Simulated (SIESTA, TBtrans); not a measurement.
## 9 atomic layers of Ge(001), Ge-terminated, between Au(100) leads (relaxed at zero bias, lead layers held): electron transport

Which level of theory is enough for the transmission of 9 atomic layers of Ge(001), Ge-terminated, between Au(100) leads (relaxed at zero bias, lead layers held)? The current runs along the third cell vector; the first and last atoms are layers of the leads.

Method: PBE, numerical atomic orbitals (DZP), PseudoDojo norm-conserving files converted to PSML; other levels are named step by step, in the first sound run; inputs show where later runs differ, in SIESTA 5.4.2 and TBtrans 5.4.2.

This is a report of a sequence of runs, with most program output left out.

### 1. The structure

The cell holds 35 atoms: 26 Au and 9 Ge. Its edges and angles: a = 4.170 Å, b = 4.170 Å, c = 39.532 Å, α = 90.0°, β = 90.0°, γ = 90.0°. Regions: left electrode layer, 8 atoms (8 Au); scattering region, 19 atoms (10 Au and 9 Ge); right electrode layer, 8 atoms (8 Au). The structure's axis is c.

### 2. Relaxation with the leads held

Contact distances set the coupling to the leads, so they are relaxed before any transport step; the lead layers are held so that they stay copies of the electrode cell.

RELAX.fdf reads:

```
SystemLabel RELAX
NumberOfAtoms 35
NumberOfSpecies 2
%block ChemicalSpeciesLabel
  1 79 Au
  2 32 Ge
%endblock ChemicalSpeciesLabel
LatticeConstant 1.0 Ang
%block LatticeVectors
  4.170000 0.000000 0.000000
  0.000000 4.170000 0.000000
  0.000000 0.000000 39.531663
%endblock LatticeVectors
AtomicCoordinatesFormat Ang
%block AtomicCoordinatesAndAtomicSpecies
  0.000000 0.000000 1.042500 1
  2.085000 2.085000 1.042500 1
  2.085000 0.000000 3.127500 1
  0.000000 2.085000 3.127500 1
  0.000000 0.000000 5.212500 1
  2.085000 2.085000 5.212500 1
  2.085000 0.000000 7.297500 1
  0.000000 2.085000 7.297500 1
  0.000000 0.000000 9.382500 1
  2.085000 2.085000 9.382500 1
  2.085000 0.000000 11.467500 1
  0.000000 2.085000 11.467500 1
  0.000000 0.000000 13.086875 2
  2.085000 0.000000 14.495989 2
  2.085000 2.085000 15.905103 2
  0.000000 2.085000 17.314217 2
  0.000000 0.000000 18.723331 2
  2.085000 0.000000 20.132446 2
  2.085000 2.085000 21.541560 2
  0.000000 2.085000 22.950674 2
  0.000000 0.000000 24.359788 2
  2.085000 0.000000 25.979163 1
  0.000000 2.085000 25.979163 1
  0.000000 0.000000 28.064163 1
  2.085000 2.085000 28.064163 1
  2.085000 0.000000 30.149163 1
  0.000000 2.085000 30.149163 1
  0.000000 0.000000 32.234163 1
  2.085000 2.085000 32.234163 1
  2.085000 0.000000 34.319163 1
  0.000000 2.085000 34.319163 1
  0.000000 0.000000 36.404163 1
  2.085000 2.085000 36.404163 1
  2.085000 0.000000 38.489163 1
  0.000000 2.085000 38.489163 1
%endblock AtomicCoordinatesAndAtomicSpecies
XC.Functional GGA
XC.Authors PBE
PAO.BasisSize DZP
PAO.EnergyShift 0.01 Ry
PAO.SplitNorm 0.15
Mesh.Cutoff 200 Ry
ElectronicTemperature 1200 K
Spin non-polarized
MaxSCFIterations 100
SCF.MustConverge false
SCF.DM.Tolerance 0.001
SCF.H.Tolerance 0.01 eV
SCF.Mixer.Method Pulay
SCF.Mixer.Weight 0.1
SCF.Mixer.History 8
WriteMullikenPop 1
%block kgrid.MonkhorstPack
  3 0 0 0.0
  0 3 0 0.0
  0 0 1 0.0
%endblock kgrid.MonkhorstPack
MD.TypeOfRun Broyden
MD.Steps 14
MD.MaxForceTol 0.1 eV/Ang
MD.MaxDispl 0.15 Ang
Geometry.Must.Converge false
WriteForces true
WriteMDXmol true
%block Geometry.Constraints
  atom [1 -- 8]
  atom [28 -- 35]
%endblock Geometry.Constraints
```

Run with:

```bash
$ OMP_NUM_THREADS=1 mpirun -n 4 siesta RELAX.fdf > relax.out
```

Run time: 6.2 min. Hardware: 4 MPI ranks of Arm Neoverse V1, shared host; peak memory 0.98 GiB.

The steps of the relaxation:

| step | energy less that of the first step (eV) |
| --- | --- |
| 1 | 0.0000 |
| 2 | -0.0491 |
| 3 | -0.2505 |
| 4 | -0.1853 |
| 5 | -0.2635 |
| 6 | -0.2825 |
| 7 | -0.2787 |
| 8 | -0.2844 |

The atoms that moved most (Å):

| atom | dx | dy | dz | length |
| --- | --- | --- | --- | --- |
| Au23 | 0.000 | 0.000 | 0.207 | 0.207 |
| Au11 | 0.000 | 0.000 | -0.199 | 0.199 |
| Au25 | 0.000 | 0.000 | 0.089 | 0.089 |
| Au12 | 0.000 | 0.000 | 0.072 | 0.072 |
| Au10 | 0.000 | 0.000 | -0.068 | 0.068 |
| Au22 | 0.000 | 0.000 | -0.067 | 0.067 |
| Au24 | 0.000 | 0.000 | 0.061 | 0.061 |
| Au26 | 0.000 | 0.000 | 0.046 | 0.046 |

The relaxed structure:

```xyz
35
Lattice="4.1700 0.0000 0.0000 0.0000 4.1700 0.0000 0.0000 0.0000 39.5317" Properties=species:S:1:pos:R:3 pbc="T T T"
Au    0.0000    0.0000    1.0425
Au    2.0850    2.0850    1.0425
Au    2.0850    0.0000    3.1275
Au    0.0000    2.0850    3.1275
Au    0.0000    0.0000    5.2125
Au    2.0850    2.0850    5.2125
Au    2.0850    0.0000    7.2975
Au    0.0000    2.0850    7.2975
Au    0.0000    0.0000    9.3424
Au    2.0850    2.0850    9.3146
Au    2.0850    0.0000   11.2681
Au    0.0000    2.0850   11.5398
Ge    0.0000    0.0000   13.0737
Ge    2.0850    0.0000   14.5278
Ge    2.0850    2.0850   15.9370
Ge    0.0000    2.0850   17.3317
Ge    0.0000    0.0000   18.7234
Ge    2.0850    0.0000   20.1146
Ge    2.0850    2.0850   21.5101
Ge    0.0000    2.0850   22.9197
Ge    0.0000    0.0000   24.3766
Au    2.0850    0.0000   25.9123
Au    0.0000    2.0850   26.1865
Au    0.0000    0.0000   28.1247
Au    2.0850    2.0850   28.1533
Au    2.0850    0.0000   30.1953
Au    0.0000    2.0850   30.1908
Au    0.0000    0.0000   32.2342
Au    2.0850    2.0850   32.2342
Au    2.0850    0.0000   34.3192
Au    0.0000    2.0850   34.3192
Au    0.0000    0.0000   36.4042
Au    2.0850    2.0850   36.4042
Au    2.0850    0.0000   38.4892
Au    0.0000    2.0850   38.4892
```

This step gave:

| Quantity | Value |
| --- | --- |
| free energy | -126680.7505 eV |
| Fermi energy | -2.219 eV |
| orbitals | 656 |
| largest force component on a free atom | 0.09943 eV/Å |
| geometry steps | 9 |

The path lists 8 of the run's 9 geometries; the energy of the last one is missing from the table. From the first geometry to the last the energy changes by -0.290 eV.

### 3. Bulk run of the lead

This step: PBE, numerical atomic orbitals (DZP), PseudoDojo norm-conserving files converted to PSML; periodic bulk run (SIESTA 5.4.2).

System of this step: principal layer of the lead. The cell holds 8 atoms: 8 Au. Cell: a = 4.170 Å, b = 4.170 Å, c = 8.340 Å, α = 90.0°, β = 90.0°, γ = 90.0°. The structure's axis is c.

First the electrode alone: a periodic run of one principal layer, saved for the self-energies. Its Fermi level is the reference for all that follows.

ELEC.fdf reads:

```
SystemLabel ELEC
NumberOfAtoms 8
NumberOfSpecies 2
%block ChemicalSpeciesLabel
  1 79 Au
  2 32 Ge
%endblock ChemicalSpeciesLabel
LatticeConstant 1.0 Ang
%block LatticeVectors
  4.170000 0.000000 0.000000
  0.000000 4.170000 0.000000
  0.000000 0.000000 8.340000
%endblock LatticeVectors
AtomicCoordinatesFormat Ang
%block AtomicCoordinatesAndAtomicSpecies
  0.000000 0.000000 1.042500 1
  2.085000 2.085000 1.042500 1
  2.085000 0.000000 3.127500 1
  0.000000 2.085000 3.127500 1
  0.000000 0.000000 5.212500 1
  2.085000 2.085000 5.212500 1
  2.085000 0.000000 7.297500 1
  0.000000 2.085000 7.297500 1
%endblock AtomicCoordinatesAndAtomicSpecies
XC.Functional GGA
XC.Authors PBE
PAO.BasisSize DZP
PAO.EnergyShift 0.01 Ry
PAO.SplitNorm 0.15
Mesh.Cutoff 300 Ry
ElectronicTemperature 300 K
Spin non-polarized
MaxSCFIterations 200
SCF.MustConverge true
SCF.DM.Tolerance 0.0001
SCF.H.Tolerance 0.001 eV
SCF.Mixer.Method Pulay
SCF.Mixer.Weight 0.05
SCF.Mixer.History 10
WriteMullikenPop 1
%block kgrid.MonkhorstPack
  6 0 0 0.0
  0 6 0 0.0
  0 0 12 0.0
%endblock kgrid.MonkhorstPack
Diag.ParallelOverK true
TS.HS.Save true
TS.DE.Save true
```

Run with:

```bash
$ OMP_NUM_THREADS=1 mpirun -n 4 siesta ELEC.fdf > periodic.lead.out
```

It took 19 s on 4 MPI ranks; peak memory 0.74 GiB.

Numbers from this step:

| Property | Result |
| --- | --- |
| free energy | -32251.8585 eV |
| Fermi energy | -1.556 eV |
| orbitals | 152 |
| largest coupling past the next principal layer | 0 eV |

SIESTA lists orbital radii in bohr. The longest on the lead's atoms, 6.13 bohr, is 3.24 Å, so two such orbitals overlap up to 6.49 Å; the nearest atoms of layers two apart are 10.63 Å apart. The projectors of the pseudopotentials let the Hamiltonian reach a little farther than the overlap.

The open system couples each principal layer to its neighbours alone. The stored Hamiltonian has no element past the next layer.

### 4. Self-consistent junction, 0 V, case PBE, DZP, periodic

This step: PBE, numerical atomic orbitals (DZP), PseudoDojo norm-conserving files converted to PSML; periodic run of the junction (SIESTA 5.4.2).

System of this step: 9 atomic layers of Ge(001), Ge-terminated, between Au(100) leads as built, then relaxed. The cell holds 35 atoms: 26 Au and 9 Ge. Its edges and angles: a = 4.170 Å, b = 4.170 Å, c = 39.532 Å, α = 90.0°, β = 90.0°, γ = 90.0°. Regions: left electrode layer, 8 atoms (8 Au); scattering region, 19 atoms (10 Au and 9 Ge); right electrode layer, 8 atoms (8 Au). The structure's axis is c.

The junction runs as a periodic cell, and its Hamiltonian is saved for the transmission.

DEV.fdf reads:

```
SystemLabel DEV
NumberOfAtoms 35
NumberOfSpecies 2
%block ChemicalSpeciesLabel
  1 79 Au
  2 32 Ge
%endblock ChemicalSpeciesLabel
LatticeConstant 1.0 Ang
%block LatticeVectors
  4.170000 0.000000 0.000000
  0.000000 4.170000 0.000000
  0.000000 0.000000 39.531663
%endblock LatticeVectors
AtomicCoordinatesFormat Ang
%block AtomicCoordinatesAndAtomicSpecies
  0.000000 0.000000 1.042500 1
  2.085000 2.085000 1.042500 1
  2.085000 0.000000 3.127500 1
  0.000000 2.085000 3.127500 1
  0.000000 0.000000 5.212500 1
  2.085000 2.085000 5.212500 1
  2.085000 0.000000 7.297500 1
  0.000000 2.085000 7.297500 1
  0.000000 -0.000000 9.342425 1
  2.085000 2.085000 9.314581 1
  2.085000 0.000000 11.268085 1
  0.000000 2.085000 11.539775 1
  -0.000000 -0.000000 13.073664 2
  2.085000 0.000000 14.527784 2
  2.085000 2.085000 15.936977 2
  -0.000000 2.085000 17.331698 2
  -0.000000 0.000000 18.723386 2
  2.085000 0.000000 20.114588 2
  2.085000 2.085000 21.510099 2
  0.000000 2.085000 22.919722 2
  -0.000000 0.000000 24.376628 2
  2.085000 -0.000000 25.912327 1
  -0.000000 2.085000 26.186540 1
  0.000000 0.000000 28.124726 1
  2.085000 2.085000 28.153302 1
  2.085000 -0.000000 30.195326 1
  0.000000 2.085000 30.190812 1
  0.000000 0.000000 32.234163 1
  2.085000 2.085000 32.234163 1
  2.085000 0.000000 34.319163 1
  0.000000 2.085000 34.319163 1
  0.000000 0.000000 36.404163 1
  2.085000 2.085000 36.404163 1
  2.085000 0.000000 38.489163 1
  0.000000 2.085000 38.489163 1
%endblock AtomicCoordinatesAndAtomicSpecies
XC.Functional GGA
XC.Authors PBE
PAO.BasisSize DZP
PAO.EnergyShift 0.01 Ry
PAO.SplitNorm 0.15
Mesh.Cutoff 300 Ry
ElectronicTemperature 300 K
Spin non-polarized
MaxSCFIterations 200
SCF.MustConverge true
SCF.DM.Tolerance 0.0001
SCF.H.Tolerance 0.001 eV
SCF.Mixer.Method Pulay
SCF.Mixer.Weight 0.05
SCF.Mixer.History 10
WriteMullikenPop 1
%block kgrid.MonkhorstPack
  6 0 0 0.0
  0 6 0 0.0
  0 0 2 0.0
%endblock kgrid.MonkhorstPack
%block TS.Elecs
  Left
  Right
%endblock TS.Elecs
%block TS.Elec.Left
  HS ELEC.TSHS
  DM-init bulk
  chemical-potential Left
  semi-inf-direction -A3
  electrode-position 1
  bulk true
  Eta 0.0001 eV
  Out-of-core true
  tbt.Out-of-core false
%endblock TS.Elec.Left
%block TS.Elec.Right
  HS ELEC.TSHS
  DM-init bulk
  chemical-potential Right
  semi-inf-direction +A3
  electrode-position end -1
  bulk true
  Eta 0.0001 eV
  Out-of-core true
  tbt.Out-of-core false
%endblock TS.Elec.Right
%block TS.ChemPots
  Left
  Right
%endblock TS.ChemPots
%block TS.ChemPot.Left
  mu V/2
  contour.eq
    begin
      C-Left
      T-Left
    end
%endblock TS.ChemPot.Left
%block TS.Contour.C-Left
  part circle
  from -130.0 eV + V/2 to -10 kT + V/2
  points 40
  method g-legendre
%endblock TS.Contour.C-Left
%block TS.Contour.T-Left
  part tail
  from prev to inf
  points 10
  method g-fermi
%endblock TS.Contour.T-Left
%block TS.ChemPot.Right
  mu -V/2
  contour.eq
    begin
      C-Right
      T-Right
    end
%endblock TS.ChemPot.Right
%block TS.Contour.C-Right
  part circle
  from -130.0 eV - V/2 to -10 kT - V/2
  points 40
  method g-legendre
%endblock TS.Contour.C-Right
%block TS.Contour.T-Right
  part tail
  from prev to inf
  points 10
  method g-fermi
%endblock TS.Contour.T-Right
TS.Elecs.Neglect.Principal true
TS.Contours.Eq.Pole 2.5 eV
%block TS.Contours.nEq
  neq
%endblock TS.Contours.nEq
%block TS.Contour.nEq.neq
  part line
  from -|V|/2 - 5 kT to |V|/2 + 5 kT
  delta 0.02 eV
  method mid-rule
%endblock TS.Contour.nEq.neq
Diag.ParallelOverK true
SaveElectrostaticPotential true
DM.UseSaveDM true
SolutionMethod diagon
TS.HS.Save true
```

Run with:

```bash
$ OMP_NUM_THREADS=1 mpirun -n 4 siesta DEV.fdf > periodic.scf0.out
```

Wall time 6.9 min (4 MPI ranks); peak memory 1.4 GiB.

Numbers from this step:

| Property | Result |
| --- | --- |
| free energy | -126682.0166 eV |
| Fermi energy | -2.190 eV |
| orbitals | 656 |
| lead step | -0.02461 eV |

This run is periodic; the leads' self-energies come in only at the next step. Counted from each run's Fermi level, the end layer's on-site energies lie 0.025 eV from those of the bulk electrode, a small step on average.

### 5. Transmission at zero bias, case PBE, DZP, periodic

This step: PBE, numerical atomic orbitals (DZP), PseudoDojo norm-conserving files converted to PSML; Hamiltonian of the periodic cell between leads' self-energies (TBtrans 5.4.2).

With the Hamiltonian fixed, the transmission follows on an energy grid along the real axis; no further self-consistency is needed.

TBT.fdf reads:

```
TS.Voltage 0 eV
TBT.HS DEV.TSHS
%block TBT.k
  12 0 0 0.0
  0 12 0 0.0
  0 0 1 0.0
%endblock TBT.k
%block TBT.Contour.line
  from -1.02 eV to 1.02 eV
  delta 0.04 eV
  method mid-rule
%endblock TBT.Contour.line
TBT.T.Bulk true
TBT.DOS.Gf true
TBT.T.Eig 0
TBT.Elecs.Eta 0.0001 eV
%include DEV.fdf
```

Run with:

```bash
$ OMP_NUM_THREADS=1 mpirun -n 4 tbtrans TBT.fdf > periodic.tbt0.out
```

Run time: 6.2 min. Hardware: 4 MPI ranks; peak memory 0.23 GiB.

Numbers from this step:

```yaml
transmission_at_the_fermi_level: 0.2816
open_channels_of_the_lead: 1.923
conductance: 0.2777 G₀
conductance_per_area: 1.24e14 S/m²
```

One spin. Table of transmission by energy, zero at the Fermi level:

energy (eV), transmission and a bar from the least value:
```
   -1.000      0.307 #############
   -0.920      0.309 #############
   -0.800      0.227 ###
   -0.720      0.244 #####
   -0.600      0.230 ###
   -0.520      0.213 #
   -0.440      0.210 #
   -0.320      0.205 
   -0.240      0.222 ##
   -0.160      0.247 #####
   -0.040      0.274 #########
    0.000      0.282 ##########
    0.040      0.283 ##########
    0.160      0.295 ###########
    0.240      0.315 ##############
    0.320      0.311 #############
    0.440      0.324 ###############
    0.520      0.335 #################
    0.600      0.366 #####################
    0.720      0.365 ####################
    0.800      0.385 #######################
    0.920      0.424 ############################
    0.960      0.440 ##############################
    1.000      0.428 ############################
```

At the mean Fermi level; k in fractions of b1, b2. Transmission by k, the first 40 of 74 rows:

| k1 | k2 | weight | t |
| --- | --- | --- | --- |
| -0.4167 | 0 | 0.01389 | 1.185 |
| -0.3333 | 0 | 0.01389 | 1.121 |
| -0.25 | 0 | 0.01389 | 1.119 |
| -0.1667 | 0 | 0.01389 | 1.209 |
| -0.08333 | 0 | 0.01389 | 0.2616 |
| 0 | 0 | 0.006944 | 0.1896 |
| 0.5 | 0 | 0.006944 | 1.562 |
| -0.4167 | 0.08333 | 0.01389 | 0.3199 |
| -0.3333 | 0.08333 | 0.01389 | 0.3721 |
| -0.25 | 0.08333 | 0.01389 | 0.4523 |
| -0.1667 | 0.08333 | 0.01389 | 0.4602 |
| -0.08333 | 0.08333 | 0.01389 | 0.009758 |
| 0 | 0.08333 | 0.01389 | 0.2499 |
| 0.08333 | 0.08333 | 0.01389 | 0.009758 |
| 0.1667 | 0.08333 | 0.01389 | 0.4602 |
| 0.25 | 0.08333 | 0.01389 | 0.4523 |
| 0.3333 | 0.08333 | 0.01389 | 0.3721 |
| 0.4167 | 0.08333 | 0.01389 | 0.3199 |
| 0.5 | 0.08333 | 0.01389 | 0.2963 |
| -0.4167 | 0.1667 | 0.01389 | 0.004595 |
| -0.3333 | 0.1667 | 0.01389 | 0.01424 |
| -0.25 | 0.1667 | 0.01389 | 0.02184 |
| -0.1667 | 0.1667 | 0.01389 | 0.6906 |
| -0.08333 | 0.1667 | 0.01389 | 0.4452 |
| 0 | 0.1667 | 0.01389 | 1.193 |
| 0.08333 | 0.1667 | 0.01389 | 0.4452 |
| 0.1667 | 0.1667 | 0.01389 | 0.6906 |
| 0.25 | 0.1667 | 0.01389 | 0.02184 |
| 0.3333 | 0.1667 | 0.01389 | 0.01424 |
| 0.4167 | 0.1667 | 0.01389 | 0.004595 |
| 0.5 | 0.1667 | 0.01389 | 3.81e-4 |
| -0.4167 | 0.25 | 0.01389 | 0.02441 |
| -0.3333 | 0.25 | 0.01389 | 0.01683 |
| -0.25 | 0.25 | 0.01389 | 0.01431 |
| -0.1667 | 0.25 | 0.01389 | 0.02061 |
| -0.08333 | 0.25 | 0.01389 | 0.4392 |
| 0 | 0.25 | 0.01389 | 1.124 |
| 0.08333 | 0.25 | 0.01389 | 0.4392 |
| 0.1667 | 0.25 | 0.01389 | 0.02061 |
| 0.25 | 0.25 | 0.01389 | 0.01431 |

Mulliken DOS an atom, one spin over height of the atomic layer and energy from the Fermi level.

Ten even steps from '_' (0.055 states/eV) to '@' (0.345 states/eV), each cell a mean:
```
----++==::::::::::==**::::--
::::==--::::::::::--==::::::
::::----::......::----::::::
----**--::::::::::--**--::::
::--**--::......::--++--::::
::--++::..______..::++::::::
----==::..______..::==--::--
----==....______....==::----
==--==::..______..::====++==
::--==....______....==::::::
::::--....______....--::::::
::::--..__________..--::::--
::::--..__________..--::::--
--::--..__________..--::--::
------..__________..==------
------..__________..==----==
------..__________..------::
::------..++--##**%%@@==--::
::::--..__________..--::::::
------....______..::----::--
::----::....__....::==--::::
----==::..______..::==------
```
Columns: height of the atomic layer (Å) from 9.33 to 30.2 (not evenly spaced); rows upwards: energy from the Fermi level (eV) from -1 to 1.

One spin. Open channels of the lead against energy, zero at the Fermi level:

| energy (eV) | open channels of the lead |
| --- | --- |
| -1.000 | 1.62 |
| -0.920 | 1.62 |
| -0.800 | 1.62 |
| -0.720 | 1.67 |
| -0.600 | 1.70 |
| -0.520 | 1.76 |
| -0.440 | 1.78 |
| -0.320 | 1.76 |
| -0.240 | 1.81 |
| -0.160 | 1.81 |
| -0.040 | 1.92 |
| 0.000 | 1.92 |
| 0.040 | 1.92 |
| 0.160 | 1.92 |
| 0.240 | 1.92 |
| 0.320 | 1.98 |
| 0.440 | 1.98 |
| 0.520 | 1.92 |
| 0.600 | 1.98 |
| 0.720 | 2.01 |
| 0.800 | 2.06 |
| 0.920 | 2.06 |
| 1.000 | 2.15 |

One spin; device region. Density of states, device against energy, zero at the Fermi level; read off at these points:

| energy (eV) | density of states, device (states/eV) |
| --- | --- |
| -1.000 | 2.59 |
| -0.920 | 2.56 |
| -0.800 | 2.45 |
| -0.720 | 2.23 |
| -0.600 | 5.26 |
| -0.520 | 2.29 |
| -0.440 | 2.43 |
| -0.400 | 2.65 |
| -0.320 | 2.34 |
| -0.240 | 2.29 |
| -0.160 | 2.20 |
| -0.040 | 2.18 |
| 0.000 | 2.19 |
| 0.040 | 2.27 |
| 0.160 | 2.37 |
| 0.240 | 3.42 |
| 0.320 | 2.47 |
| 0.440 | 2.55 |
| 0.520 | 2.45 |
| 0.600 | 2.71 |
| 0.680 | 3.18 |
| 0.720 | 2.72 |
| 0.800 | 2.46 |
| 0.920 | 2.72 |
| 1.000 | 2.89 |

The conductance is 0.278 G0. By hand: With G0 = 2e²/h = 77.48 µS, G = 0.278 × 77.48 µS = 21.5 µS, a resistance of 46.5 kΩ a cell. Per area that is a resistance of 0.00808 Ω µm², or 6.91 fΩ m² once the contact resistance of the lead's 1.916 channels (thermal mean) is taken off.

(Continued in part 2 of 2.)

[Logs are printed without paths, hosts, clocks, repeated set-up lines and the standing remarks that a program may print on its own settings, such as how far it seeks lower states.]

[Hosts, paths, dates, database ids (printed as entryN), source tags and the programs' standing remarks are cut or masked in the printed files.]
